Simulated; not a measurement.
Entries from a set of simulations; values are calculated unless marked as measured.

## 3-layer graphene (AB) in a perpendicular field

The cell holds 6 atoms: 6 C. Its edges and angles: a = 2.453 Å, b = 2.453 Å, c = 24.767 Å, α = 90.0°, β = 90.0°, γ = 120.0°. Regions: layer 1: graphene, 2 atoms (2 C); layer 2: graphene, 2 atoms (2 C); layer 3: graphene, 2 atoms (2 C). Vacuum lies along c.

```yaml
method: plane-wave DFT, r2SCAN-D4, built-in PAW (set soft_1); PAW set soft_1 (and 9 further levels or steps)
program: unnamed code
settings_of_one_run: cutoff 500 eV, 24×24×1 k-mesh, smearing width 0.05 eV, 3 layers, stack 3-layer graphene (AB), PAW set soft 1
cost: 16 runs, 4.2 min in all on 4 threads of Intel Xeon Platinum 8375C at 2.90GHz (Ice Lake), shared host (the runs of this entry)
notes: The program’s warnings: xc potential rough in thin density. There is no gap over 0.03 eV, with or without the field.
gap_without_field: none
work_function_upper_face: 4.29 eV
equivalent_conductor_thickness_atoms_held: 8.00 Å
equivalent_conductor_thickness_lda: 8.63 Å
equivalent_conductor_thickness_pbe: 8.63 Å
equivalent_conductor_thickness_r2scan: 8.63 Å
equivalent_conductor_thickness_hse06: 8.69 Å
```

The induced dipole equals that of a perfect conductor 8.00 Å thick, while the outer atoms lie 6.77 Å apart. Across the functionals the thickness runs from 8.63 to 8.69 Å; those runs use a coarser k-mesh, so they are to be compared with each other.

[Logs are printed without paths, hosts, clocks, repeated set-up lines and the standing remarks that a program may print on its own settings, such as how far it seeks lower states.]

[Hosts, paths, dates, database ids (printed as entryN), source tags and the programs' standing remarks are cut or masked in the printed files.]

[Maps of the electrostatic potential energy from the program leave out the sawtooth potential of an applied field or a dipole correction, so their vacuum need not be flat; planar profiles and work functions include it.]
